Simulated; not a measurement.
# Levels of theory for the phonons of CsHfI3 (built on the sites of a database entry of CsSnBr3)

Which level is worth its cost for the vibrations of CsHfI3 (built on the sites of a database entry of CsSnBr3)?

Program: an electronic-structure code. Level of theory: DFT PBEsol, scalar-relativistic, plane waves, PAW, in the first sound run; inputs show where later runs differ. Results are calculated unless marked as measured.

The structure was built from a prototype and need not be the compound's stable phase.

### Step 1. The structure

It takes space group Pm-3m (No. 221, cubic). The conventional cell has a = 6.194 Å, b = 6.194 Å, c = 6.194 Å, α = 90.00°, β = 90.00°, γ = 90.00°. Cs has 12 I at 4.38 Å nearest. Hf has 6 I at 3.10 Å nearest. Nearest to I lie 2 Hf at 3.10 Å and 4 Cs at 4.38 Å. Farther neighbours and most contacts between anions are not listed.

### Step 2. Relaxation

The cell and atoms are relaxed, since residual forces and stress would shift the frequencies.

input.yaml reads:

```yaml
crystal:
  lattice:
    - [6.1939, 0.0, 0.0]
    - [0.0, 6.1939, 0.0]
    - [0.0, 0.0, 6.1939]
  atoms:
    - { symbol: Cs, position: [0.0, 0.0, 0.0] }
    - { symbol: Hf, position: [0.5, 0.5, 0.5] }
    - { symbol: I, position: [0.5, 0.0, 0.5] }
    - { symbol: I, position: [0.5, 0.5, 0.0] }
    - { symbol: I, position: [0.0, 0.5, 0.5] }
kpoints:
  mp_grid: { grid: [6, 6, 6] }
hamiltonian:
  xc: pbesol
scf:
  occupations: { method: gaussian, width: 0.1 }
output:
  forces: true
  stress: true
  eigenvalues: true
relax:
  adjacent_minimum: "off"
  f_tol: 0.005
  max_steps: 80
  cell: { stress_tol: 0.05 }
```

Started as:

```sh
dft run input.yaml --threads 8 --pin off --max-ram 14336MiB --backend cpu --events-out ev --progress --plain --runs-dir out
```

Numbers of over 12 decimals in the logs are rounded to 6 here.

Log:

```text
Engine: dft, aarch64-unknown-linux-gnu
Pseudopotentials: kind: paw
Pseudopotential: Cs, paw, valence charge 9, recommended cutoff 420 eV (normal), Cs.paw
Pseudopotential: Hf, paw, valence charge 26, recommended cutoff 420 eV (normal), Hf.paw
Pseudopotential: I, paw, valence charge 17, recommended cutoff 420 eV (normal), I.paw
Functional definition: PBEsol
  exchange = pbesol_x
  correlation = pbesol_c
Crystal: 5 atoms, lattice volume = 237.625 Å³
Basis set: ecut = 420 eV, 4697 PW (Γ), exchange–correlation on 90×90×90 points (8 copies of the dense FFT grid, shifted against one another)
Bands: 52, of which v1, the nominal top of the filled ones, is band 43 counted from 1 (42 counted from 0)
Symmetry: 48 space group operations
Space group: Pm-3m (ITA 221), of the structure as read, at distance tolerance 6.2e-5 Å
k-points: 20 of 216
Non-local potential: Cs, projectors of the file, l = 0: 3, l = 1: 2, l = 2: 2, l = 3: 2
Non-local potential: Hf, projectors of the file, l = 0: 3, l = 1: 2, l = 2: 2, l = 3: 3
Non-local potential: I, projectors of the file, l = 0: 2, l = 1: 2, l = 2: 2, l = 3: 2
PAW form: soft (Blöchl's): semilocal exchange-correlation on the pseudo side does not see the compensation charge
PAW frozen core: Cs, regenerated for the run's functional, and the local potential with it (the file was generated under x = pbe(κ = 0.804, μ = 0.219515), c = pbe(β = 0.066725))
PAW frozen core: Hf, regenerated for the run's functional, and the local potential with it (the file was generated under x = pbe(κ = 0.804, μ = 0.219515), c = pbe(β = 0.066725))
PAW frozen core: I, regenerated for the run's functional, and the local potential with it (the file was generated under x = pbe(κ = 0.804, μ = 0.219515), c = pbe(β = 0.066725))
PAW one-centre angular grid: Cs, 194 points (default); XC on 64 Gauss nodes
PAW one-centre angular grid: Hf, 590 points (default); XC on 64 Gauss nodes
PAW one-centre angular grid: I, 590 points (default); XC on 64 Gauss nodes
Initial density: superposition of atomic densities (neutral atoms: chi_scale 0, normalization atom), corrected by the library's trained network
Initial wavefunctions: pseudopotential atomic-orbital guess
Functional: x = pbesol(κ = 0.804, μ = 0.123457), c = pbesol(β = 0.046)
SCF iter   1: F=—  HF=-43483.710711 eV  |F-HF|=—  |Δ(HF+E_count)|=         —  Δρ=3.09e-3  dr2=1.95e-2  ethr=1.77e-3  ⟨swp⟩=10.1  Hψ=4415  notcnv=0
preconditioner: auto → LDOS  [insulator: Δε(μ)=0.106 eV  Ē_g=10.942 eV  σ=0.100 eV  W_gap=0.52  n_scr=56 (ndim 8)  ℏωp=16.3 eV  f_vac=0.182  D(μ)=3.13/eV (n_scr^D=18)  ε∞_Penn≈3.2  β→1.0]
SCF iter   2: F=—  HF=-43483.711115 eV  |F-HF|=—  |Δ(HF+E_count)|=   4.04e-4  Δρ=1.03e-3  dr2=3.62e-3  ethr=2.27e-5  ⟨swp⟩=2.1  Hψ=2171  notcnv=0  defer=28
SCF iter   3: F=—  HF=-43483.709603 eV  |F-HF|=—  |Δ(HF+E_count)|=   1.51e-3  Δρ=3.31e-4  dr2=4.52e-4  ethr=4.21e-6  ⟨swp⟩=2.0  Hψ=1843  notcnv=0  defer=28
SCF iter   4: F=—  HF=-43483.709483 eV  |F-HF|=—  |Δ(HF+E_count)|=   1.19e-4  Δρ=1.03e-4  dr2=4.92e-5  ethr=5.26e-7  ⟨swp⟩=3.0  Hψ=1844  notcnv=0  defer=28
SCF iter   5: F=—  HF=-43483.709427 eV  |F-HF|=—  |Δ(HF+E_count)|=   5.65e-5  Δρ=4.49e-5  dr2=2.93e-6  ethr=5.72e-8  ⟨swp⟩=2.0  Hψ=1877  notcnv=0  defer=28
SCF iter   6: F=—  HF=-43483.709422 eV  |F-HF|=—  |Δ(HF+E_count)|=   4.95e-6  Δρ=1.20e-5  dr2=3.69e-7  ethr=3.41e-9  ⟨swp⟩=3.0  Hψ=1918  notcnv=0  defer=28
SCF iter   7: F=-43483.709422 eV  HF=-43483.709422 eV  |F-HF|=8.46e-9  |Δ(HF+E_count)|=   8.62e-8  Δρ=2.38e-6  dr2=9.10e-9  ethr=1.16e-10  ⟨swp⟩=13.3  Hψ=4612  notcnv=0
SCF 1 converged in 7 iterations: F = -43483.709422 eV  dr2 = 9.10e-9
  greatest PAW one-centre occupation: 0.999 electrons in one spin orbital (limit 2), on the I atom at site 4 (counted from 0), in its partial waves of l = 2
relax step   1: F+E_penalty+E_count = -43483.70942201 eV  Δ(F+E_penalty+E_count) = +0.000e0 eV  max|allowed force component| = 2.971e-29 eV/Å  Δτ_max = 0.0000 Å  P = -3.694 GPa  Ω = 237.625 Å³  (7 SCF iters, dr2 threshold 1.00e-7 eV, accepted)
Crystal: 5 atoms, lattice volume = 213.750 Å³
Basis set: ecut = 420 eV, 4139 PW (Γ), exchange–correlation on 90×90×90 points (8 copies of the dense FFT grid, shifted against one another)
Initial density: handed on by an earlier stage of this run
Initial wavefunctions: those handed on with the density
iter 1 solved again at ethr=5.48e-4 eV; its pass at ethr=3.10e-3 eV (dr2=4.71e-1 eV) is discarded
SCF iter   1: F=—  HF=-43484.324226 eV  |F-HF|=—  |Δ(HF+E_count)|=         —  Δρ=8.39e-3  dr2=4.64e-1  ethr=5.48e-4  ⟨swp⟩=1.7  Hψ=5201  notcnv=0
preconditioner: auto → LDOS  [metal: Δε(μ)=0.029 eV  Ē_g=11.209 eV  σ=0.100 eV  W_gap=0.16  n_scr=32 (ndim 8)  ℏωp=17.2 eV  f_vac=0.119  D(μ)=6.24/eV (n_scr^D=32)  β→1.0]
SCF iter   2: F=—  HF=-43484.221108 eV  |F-HF|=—  |Δ(HF+E_count)|=   1.03e-1  Δρ=4.44e-3  dr2=1.01e-1  ethr=5.40e-4  ⟨swp⟩=3.0  Hψ=1563  notcnv=0
SCF iter   3: F=—  HF=-43484.209764 eV  |F-HF|=—  |Δ(HF+E_count)|=   1.13e-2  Δρ=2.82e-3  dr2=4.49e-2  ethr=1.18e-4  ⟨swp⟩=2.8  Hψ=2001  notcnv=0  defer=23
SCF iter   4: F=—  HF=-43484.198433 eV  |F-HF|=—  |Δ(HF+E_count)|=   1.13e-2  Δρ=9.63e-4  dr2=1.58e-3  ethr=5.22e-5  ⟨swp⟩=2.4  Hψ=1936  notcnv=0  defer=23
SCF iter   5: F=—  HF=-43484.196739 eV  |F-HF|=—  |Δ(HF+E_count)|=   1.69e-3  Δρ=4.94e-4  dr2=6.42e-4  ethr=1.84e-6  ⟨swp⟩=3.0  Hψ=1965  notcnv=0  defer=23
SCF iter   6: F=—  HF=-43484.196449 eV  |F-HF|=—  |Δ(HF+E_count)|=   2.90e-4  Δρ=1.08e-4  dr2=2.54e-5  ethr=7.47e-7  ⟨swp⟩=2.0  Hψ=1859  notcnv=0  defer=23
SCF iter   7: F=—  HF=-43484.196418 eV  |F-HF|=—  |Δ(HF+E_count)|=   3.10e-5  Δρ=1.29e-5  dr2=3.89e-7  ethr=5.81e-10  ⟨swp⟩=12.0  Hψ=6186  notcnv=0
SCF iter   8: F=-43484.196418 eV  HF=-43484.196418 eV  |F-HF|=8.91e-9  |Δ(HF+E_count)|=   1.36e-7  Δρ=3.73e-6  dr2=2.71e-8  ethr=4.53e-10  ⟨swp⟩=3.3  Hψ=4063  notcnv=0
SCF 2 converged in 8 iterations: F = -43484.196418 eV  dr2 = 2.71e-8
relax step   2: F+E_penalty+E_count = -43484.19641848 eV  Δ(F+E_penalty+E_count) = -4.870e-1 eV  max|allowed force component| = 9.077e-29 eV/Å  Δτ_max = 0.0000 Å  P = -2.697 GPa  Ω = 213.750 Å³  energy of the carried Pulay correction = +2.091e-3 eV  (8 SCF iters, dr2 threshold 5.00e-7 eV, accepted)
Crystal: 5 atoms, lattice volume = 182.974 Å³
Basis set: ecut = 420 eV, 3575 PW (Γ), exchange–correlation on 90×90×90 points (8 copies of the dense FFT grid, shifted against one another)
iter 1 solved again at ethr=1.00e-3 eV; its pass at ethr=3.10e-3 eV (dr2=8.63e-1 eV) is discarded
SCF iter   1: F=—  HF=-43484.712506 eV  |F-HF|=—  |Δ(HF+E_count)|=         —  Δρ=1.28e-2  dr2=8.60e-1  ethr=1.00e-3  ⟨swp⟩=1.1  Hψ=5909  notcnv=0
preconditioner: auto → LDOS  [metal: Δε(μ)=0.092 eV  Ē_g=11.574 eV  σ=0.100 eV  W_gap=0.42  n_scr=32 (ndim 8)  ℏωp=18.6 eV  f_vac=0.057  D(μ)=7.90/eV (n_scr^D=80)  β→1.0]
SCF iter   2: F=—  HF=-43484.550466 eV  |F-HF|=—  |Δ(HF+E_count)|=   1.62e-1  Δρ=8.44e-3  dr2=3.12e-1  ethr=1.00e-3  ⟨swp⟩=3.0  Hψ=1518  notcnv=0
SCF iter   3: F=—  HF=-43484.515043 eV  |F-HF|=—  |Δ(HF+E_count)|=   3.54e-2  Δρ=5.56e-3  dr2=1.56e-1  ethr=3.63e-4  ⟨swp⟩=2.4  Hψ=1634  notcnv=0  defer=16
SCF iter   4: F=—  HF=-43484.481049 eV  |F-HF|=—  |Δ(HF+E_count)|=   3.40e-2  Δρ=2.24e-3  dr2=8.38e-3  ethr=1.81e-4  ⟨swp⟩=3.0  Hψ=2141  notcnv=0  defer=16
SCF iter   5: F=—  HF=-43484.472603 eV  |F-HF|=—  |Δ(HF+E_count)|=   8.45e-3  Δρ=1.04e-3  dr2=2.99e-3  ethr=9.75e-6  ⟨swp⟩=2.4  Hψ=1955  notcnv=0  defer=21
SCF iter   6: F=—  HF=-43484.470846 eV  |F-HF|=—  |Δ(HF+E_count)|=   1.76e-3  Δρ=2.36e-4  dr2=1.22e-4  ethr=3.48e-6  ⟨swp⟩=2.0  Hψ=1856  notcnv=0  defer=21
SCF iter   7: F=—  HF=-43484.470819 eV  |F-HF|=—  |Δ(HF+E_count)|=   2.78e-5  Δρ=3.06e-5  dr2=2.18e-6  ethr=1.42e-7  ⟨swp⟩=2.7  Hψ=1586  notcnv=0  defer=29
SCF iter   8: F=-43484.470820 eV  HF=-43484.470819 eV  |F-HF|=8.78e-8  |Δ(HF+E_count)|=   8.94e-7  Δρ=8.20e-6  dr2=1.41e-7  ethr=5.81e-10  ⟨swp⟩=12.8  Hψ=5453  notcnv=0
SCF 3 converged in 8 iterations: F = -43484.470820 eV  dr2 = 1.41e-7
  greatest PAW one-centre occupation: 0.999 electrons in one spin orbital (limit 2), on the I atom at site 3 (counted from 0), in its partial waves of l = 2
relax step   3: F+E_penalty+E_count = -43484.47081951 eV  Δ(F+E_penalty+E_count) = -2.744e-1 eV  max|allowed force component| = 3.666e-29 eV/Å  Δτ_max = 0.0000 Å  P = +0.521 GPa  Ω = 182.974 Å³  energy of the carried Pulay correction = +5.139e-3 eV  (8 SCF iters, dr2 threshold 5.00e-7 eV, accepted)
[...]
relax step   4: F+E_penalty+E_count = -43484.47435071 eV  Δ(F+E_penalty+E_count) = -3.531e-3 eV  max|allowed force component| = 5.230e-29 eV/Å  Δτ_max = 0.0000 Å  P = -0.204 GPa  Ω = 187.340 Å³  energy of the carried Pulay correction = +4.680e-3 eV  (7 SCF iters, dr2 threshold 5.00e-7 eV, accepted)
[...]
relax step   5: F+E_penalty+E_count = -43484.47532560 eV  Δ(F+E_penalty+E_count) = -9.749e-4 eV  max|allowed force component| = 2.987e-29 eV/Å  Δτ_max = 0.0000 Å  P = -0.011 GPa  Ω = 186.092 Å³  energy of the carried Pulay correction = +4.810e-3 eV  (7 SCF iters, dr2 threshold 1.04e-7 eV, accepted)
Basis set: ecut = 420 eV, 3743 PW (Γ), exchange–correlation on 80×80×80 points (8 copies of the dense FFT grid, shifted against one another)
Initial wavefunctions: pseudopotential atomic-orbital guess (no wavefunctions were taken with the density)
iter 1 solved again at ethr=4.17e-7 eV; its pass at ethr=3.10e-3 eV (dr2=3.59e-4 eV) is discarded
SCF iter   1: F=—  HF=-43484.471130 eV  |F-HF|=—  |Δ(HF+E_count)|=         —  Δρ=1.52e-4  dr2=5.53e-6  ethr=4.17e-7  ⟨swp⟩=3.6  Hψ=7197  notcnv=0
preconditioner: auto → LDOS  [metal: Δε(μ)=0.017 eV  Ē_g=11.427 eV  σ=0.100 eV  W_gap=0.10  n_scr=32 (ndim 8)  ℏωp=18.5 eV  f_vac=0.070  D(μ)=7.80/eV (n_scr^D=80)  β→1.0]
SCF iter   2: F=—  HF=-43484.471191 eV  |F-HF|=—  |Δ(HF+E_count)|=   6.04e-5  Δρ=8.38e-5  dr2=1.05e-5  ethr=6.43e-9  ⟨swp⟩=3.0  Hψ=2277  notcnv=0
SCF iter   3: F=—  HF=-43484.471171 eV  |F-HF|=—  |Δ(HF+E_count)|=   1.96e-5  Δρ=2.74e-5  dr2=7.47e-7  ethr=6.43e-9  ⟨swp⟩=2.8  Hψ=1933  notcnv=0
SCF iter   4: F=—  HF=-43484.471170 eV  |F-HF|=—  |Δ(HF+E_count)|=   1.05e-6  Δρ=5.69e-6  dr2=1.24e-7  ethr=8.69e-10  ⟨swp⟩=2.0  Hψ=1899  notcnv=0
SCF iter   5: F=—  HF=-43484.471170 eV  |F-HF|=—  |Δ(HF+E_count)|=   6.52e-9  Δρ=4.08e-6  dr2=8.07e-8  ethr=1.44e-10  ⟨swp⟩=2.5  Hψ=1891  notcnv=0
SCF iter   6: F=—  HF=-43484.471170 eV  |F-HF|=—  |Δ(HF+E_count)|=   1.64e-8  Δρ=1.94e-6  dr2=1.83e-8  ethr=9.39e-11  ⟨swp⟩=2.0  Hψ=1146  notcnv=0
SCF iter   7: F=-43484.471170 eV  HF=-43484.471170 eV  |F-HF|=2.91e-11  |Δ(HF+E_count)|=   4.42e-9  Δρ=2.05e-7  dr2=3.58e-11  ethr=1.00e-12  ⟨swp⟩=8.3  Hψ=5896  notcnv=0
SCF 6 converged in 7 iterations: F = -43484.471170 eV  dr2 = 3.58e-11
relax step   6: F+E_penalty+E_count = -43484.47117026 eV  Δ(F+E_penalty+E_count) = +4.155e-3 eV  max|allowed force component| = 1.331e-29 eV/Å  Δτ_max = 0.0000 Å  P = -0.020 GPa  Ω = 186.092 Å³  stress off target by 2.04e-2 GPa  SCF on the basis re-selected at this cell (its energy is not comparable with the rows above)  (7 SCF iters)
basis re-selected at this cell: Δ(F+E_penalty+E_count) = +4.155e-3 eV, ΔP = -0.009 GPa vs the last step (what re-selecting the basis moved, of the pressure what is left beyond the Pulay correction that the steps carried, after the strain that the cell walked since its last selection, with what the two solves' SCF thresholds leave and, on support functions, any second-order correction that the steps lacked; it is no measure of the basis error at this ecutwfc). The dense FFT grid was sized anew with the basis: this SCF ran on 40×40×40 points, the steps before it on 45×45×45, so part of this shift can come from that change (see relax.cell in the input reference). [rest of the remark cut]
SCF converged after 7 iterations
Free energy (F): -43484.471170 eV
Harris-Foulkes:  -43484.471170 eV  (|F-HF|=2.91e-11)
Internal energy: -43484.432160 eV  (E = F + TS)
E sigma→0 (E₀):  -43484.451665 eV
Entropy (-TS):   -0.039010 eV (-7.802 meV/atom)
Fermi energy:    10.031891 eV
--- Per-component energies (eV) ---
  E_band       = -1349.747603
  E_kinetic    = 1136.772785
  E_local      = -15106.770161  (includes V_loc(G=0)·N_el)
  E_nonlocal   = -1472.997125
  E_hartree    = 7361.374654
  E_xc         = -851.380860
  E_vxc        = -777.213017  (∫ρ·V_xc dr)
  E_paw        = -26000.925679  (= ΣΔE_a)
  E_vpaw       = 147.710220  (= ΣTr[D̂ρ^β])
  E_aug_tail   = 0.000044  (compensation charges beyond the density's cutoff)
  E_ewald      = -8553.137496
  E_core_change = 2.631678  (= ΣΔE_core)
  E_smearing   = -0.039010  (= −TS)
  E_closure    = 0.000000  (closes the sum)
  Σ components = -43484.471170   (vs F -43484.471170, Δ=0.00e0)
--- Forces (eV/Å), atoms counted from 1 ---
  atom   1  Cs     0.00000000     0.00000000     0.00000000
  atom   2  Hf     0.00000000    -0.00000000     0.00000000
  atom   3  I      0.00000000     0.00000000     0.00000000
  atom   4  I      0.00000000    -0.00000000     0.00000000
  atom   5  I     -0.00000000    -0.00000000     0.00000000
  max |Σ_I F_I| component: 3.87e-29 eV/Å
--- Stress (GPa, compression-positive) ---
       -0.020363      -0.000000      -0.000000
       -0.000000      -0.020363      -0.000000
       -0.000000      -0.000000      -0.020363
  P = ⅓ Tr σ = -0.0204 GPa (-0.204 kbar)
--- Band table (eV; the first three rows and the last of 20) ---
  k-point 0: bands = [... 39 lower, 6.4678, 6.4678, 6.4678, 8.8099, 8.8099, 8.8099, 9.7489, 10.5056, ... 5 higher]
  k-point 1: bands = [... 39 lower, 5.9472, 6.3441, 6.3441, 8.8346, 9.2307, 9.2307, 10.0233, 10.5358, ... 5 higher]
  k-point 2: bands = [... 39 lower, 5.6022, 6.2022, 6.2022, 8.8863, 10.0541, 10.0541, 10.1455, 10.5659, ... 5 higher]
  k-point 19: bands = [... 39 lower, 6.8152, 6.8152, 6.8152, 11.1112, 11.1112, 11.1112, 11.3849, 11.7565, ... 5 higher]
--- Relaxed structure (5 steps of the walk, 5 accepted, 1 SCFs on fresh bases) ---
  F+E_penalty+E_count = -43484.47117026 eV   max|allowed force component| = 1.331e-29 eV/Å   (the final SCF, on the basis selected at the relaxed cell)
  cell:  # Å, volume = 186.0917 Å³
    - [5.709206, 0, 0]
    - [0, 5.709206, 0.0]
    - [0, 0.0, 5.709206]
  atoms:
    - { symbol: Cs, position: [0, 0, 0] }
    - { symbol: Hf, position: [0.5, 0.5, 0.5] }
    - { symbol: I, position: [0.5, 0, 0.5] }
    - { symbol: I, position: [0.5, 0.5, 0] }
    - { symbol: I, position: [0, 0.5, 0.5] }
```

It took 14 s on 8 threads of Arm Neoverse V2, shared host; peak memory 1 GiB.

Relaxation path:

```csv
step,energy less that of the first step (eV),largest force component (eV/Å),pressure (GPa),volume (Å³)
1,0.0000,0.0000,-3.69,237.63
2,-0.4870,0.0000,-2.70,213.75
3,-0.7614,0.0000,0.52,182.97
4,-0.7649,0.0000,-0.20,187.34
5,-0.7659,0.0000,-0.01,186.09
6*,-0.7617,0.0000,-0.02,186.09
```

Relaxation steps marked * repeat the geometry before them on a plane-wave basis chosen anew for their cell, so energy and pressure can jump there.

The run keeps the 48 symmetry operations that it works with, so distortions that break them were not tested.

```csv
"conventional cell, symmetrised",before,after,change
a (Å),6.194,5.709,-7.8 %
b (Å),6.194,5.709,-7.8 %
c (Å),6.194,5.709,-7.8 %
volume (Å³/atom),47.53,37.22,-21.7 %
```

Final coordinates:

```
Cs Hf I
1.0
     5.70921    0.00000    0.00000
     0.00000    5.70921    0.00000
     0.00000    0.00000    5.70921
Cs Hf I
1 1 3
Direct
  0.00000 0.00000 0.00000
  0.50000 0.50000 0.50000
  0.50000 0.00000 0.50000
  0.50000 0.50000 0.00000
  0.00000 0.50000 0.50000
```

This step gave:

```
pressure          : -0.02036 GPa
volume per atom   : 37.22 Å³
gap on the k-mesh : 0 eV
```

In this step the volume went from 47.53 to 37.22 Å³/atom.

### Step 3. Relaxation

The relaxation is repeated from its end on the same settings, as a check that it has come to rest.

input.yaml, as its differences from that of step 2:

```diff
@@ -2,5 +2,5 @@
   lattice:
-    - [6.1939, 0.0, 0.0]
-    - [0.0, 6.1939, 0.0]
-    - [0.0, 0.0, 6.1939]
+    - [5.7092057892, 0.0, 0.0]
+    - [0.0, 5.7092057892, 0.0]
+    - [0.0, 0.0, 5.7092057892]
   atoms:
```

Log:

```text
[...]
Crystal: 5 atoms, lattice volume = 186.092 Å³
Basis set: ecut = 420 eV, 3743 PW (Γ), exchange–correlation on 80×80×80 points (8 copies of the dense FFT grid, shifted against one another)
Bands: 52, of which v1, the nominal top of the filled ones, is band 43 counted from 1 (42 counted from 0)
Symmetry: 48 space group operations
[...]
k-points: 20 of 216
[...]
cell:  # Å, volume = 186.0917 Å³
    - [5.7092057892, 0.0, 0.0]
    - [0.0, 5.7092057892, 0.0]
    - [0.0, 0.0, 5.7092057892]
  atoms:
    - { symbol: Cs, position: [0.0, 0.0, 0.0] }
    - { symbol: Hf, position: [0.500000, 0.500000, 0.500000] }
    - { symbol: I, position: [0.500000, 0.0, 0.500000] }
    - { symbol: I, position: [0.500000, 0.500000, 0.0] }
    - { symbol: I, position: [0.0, 0.500000, 0.500000] }
[key lines of the parts left out:]
SCF converged after 7 iterations
Free energy (F): -43484.471170 eV
Fermi energy:    10.031888 eV
P = ⅓ Tr σ = -0.0204 GPa (-0.204 kbar)
```

Elapsed: 4.5 s, on 8 threads; peak memory 0.84 GiB; 32 s of CPU time.

Little changed from the start: no atom moved by 0.005 Å and no cell edge by 0.1 %.

Numbers from this step:

```yaml
pressure: -0.02037 GPa
```

In this step the volume went from 37.22 to 37.22 Å³/atom.

### Step 4. Relaxing to small forces for the phonons

Phonons need a cell at rest on their own settings, so the relaxation is repeated with tight tolerances on forces and stress, using the mesh and the filling of the phonon run that follows.

input.yaml, as its differences from that of step 3:

```diff
@@ -16,3 +16,3 @@
 scf:
-  occupations: { method: gaussian, width: 0.1 }
+  occupations: { method: methfessel_paxton, width: 0.2 }
 output:
@@ -23,4 +23,4 @@
   adjacent_minimum: "off"
-  f_tol: 0.005
-  max_steps: 80
-  cell: { stress_tol: 0.05 }
+  f_tol: 0.001
+  max_steps: 60
+  cell: { stress_tol: 0.01 }
```

Log:

```text
[...]
Crystal: 5 atoms, lattice volume = 186.092 Å³
Basis set: ecut = 420 eV, 3743 PW (Γ), exchange–correlation on 80×80×80 points (8 copies of the dense FFT grid, shifted against one another)
Bands: 52, of which v1, the nominal top of the filled ones, is band 43 counted from 1 (42 counted from 0)
Symmetry: 48 space group operations
[...]
k-points: 20 of 216
[...]
--- Relaxed structure (3 steps of the walk, 3 accepted, 1 SCFs on fresh bases) ---
[...]
cell:  # Å, volume = 185.7739 Å³
    - [5.705953, 0, 0]
    - [0, 5.705953, 0]
    - [0, 0, 5.705953]
  atoms:
    - { symbol: Cs, position: [0, 0, 0] }
    - { symbol: Hf, position: [0.5, 0.5, 0.5] }
    - { symbol: I, position: [0.5, 0, 0.5] }
    - { symbol: I, position: [0.5, 0.5, 0] }
    - { symbol: I, position: [0, 0.5, 0.5] }
[key lines of the parts left out:]
SCF converged after 7 iterations
Free energy (F): -43484.464235 eV
Fermi energy:    10.046417 eV
P = ⅓ Tr σ = 0.0002 GPa (0.002 kbar)
```

The job ended after 7.6 s (8 threads; peak memory 0.84 GiB; 54 s of CPU time).

Little changed from the start: no atom moved by 0.005 Å and no cell edge by 0.1 %.

This step gave:

```
pressure        : 1.74e-4 GPa
volume per atom : 37.15 Å³
```

The forces vanish by symmetry and the pressure is 0.000 GPa, within the tolerances set. The cell now holds 37.15 Å³/atom.

[end of part 1 of 3]

[Logs are printed without paths, hosts, clocks, repeated set-up lines and the standing remarks that a program may print on its own settings, such as how far it seeks lower states.]

[Hosts, paths, dates, database ids (printed as entryN), source tags and the programs' standing remarks are cut or masked in the printed files.]
